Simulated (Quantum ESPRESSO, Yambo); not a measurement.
An input for Quantum ESPRESSO 7.5 (GeH (chair-type functionalised monolayer)):

```
&control
  calculation = 'scf'
  prefix = 'x'
  outdir = 'o'
  pseudo_dir = 'pseudo'
/
&system
  ibrav = 0
  nat = 4
  ntyp = 2
  ecutwfc = 116.0
  nbnd = 58
  force_symmorphic = .true.
  noncolin = .true.
  lspinorb = .true.
/
&electrons
  conv_thr = 1e-10
  electron_maxstep = 80
  mixing_beta = 0.5
/
ATOMIC_SPECIES
  Ge 72.63 Ge.upf
  H 1.008 H.upf
CELL_PARAMETERS angstrom
  4.0708848537 0.0000000001 0.0000000000
  -2.0354424269 3.5254896992 0.0000000000
  0.0000000000 0.0000000000 17.0000000000
ATOMIC_POSITIONS crystal
  Ge 0.3333333333 0.6666666667 0.5216105840
  Ge 0.6666666667 0.3333333333 0.4783894160
  H 0.3333333333 0.6666666667 0.6128565588
  H 0.6666666667 0.3333333333 0.3871434412
K_POINTS automatic
  9 9 1 0 0 0
```

```sh
OMP_NUM_THREADS=1 mpirun -n 8 pw.x -nk 8 -in pw.in > pw.out
```

How long will it take on 8 MPI ranks of Arm Neoverse V1, shared host, and how much memory?

It took 3 min; on shared hardware allow 90 s to 6 min. Peak host memory was 5.8 GiB.

[Paths, hosts, dates, memory and timing lines, banners, echoed tables and standing remarks are left out of the program output.]

[Logs are printed without paths, hosts, clocks, repeated set-up lines and the standing remarks that a program may print on its own settings, such as how far it seeks lower states.]

[Runs of the session that timed out or met a known fault of the program may be left out.]

[Hosts, paths, dates, database ids (printed as entryN), source tags and the programs' standing remarks are cut or masked in the printed files.]
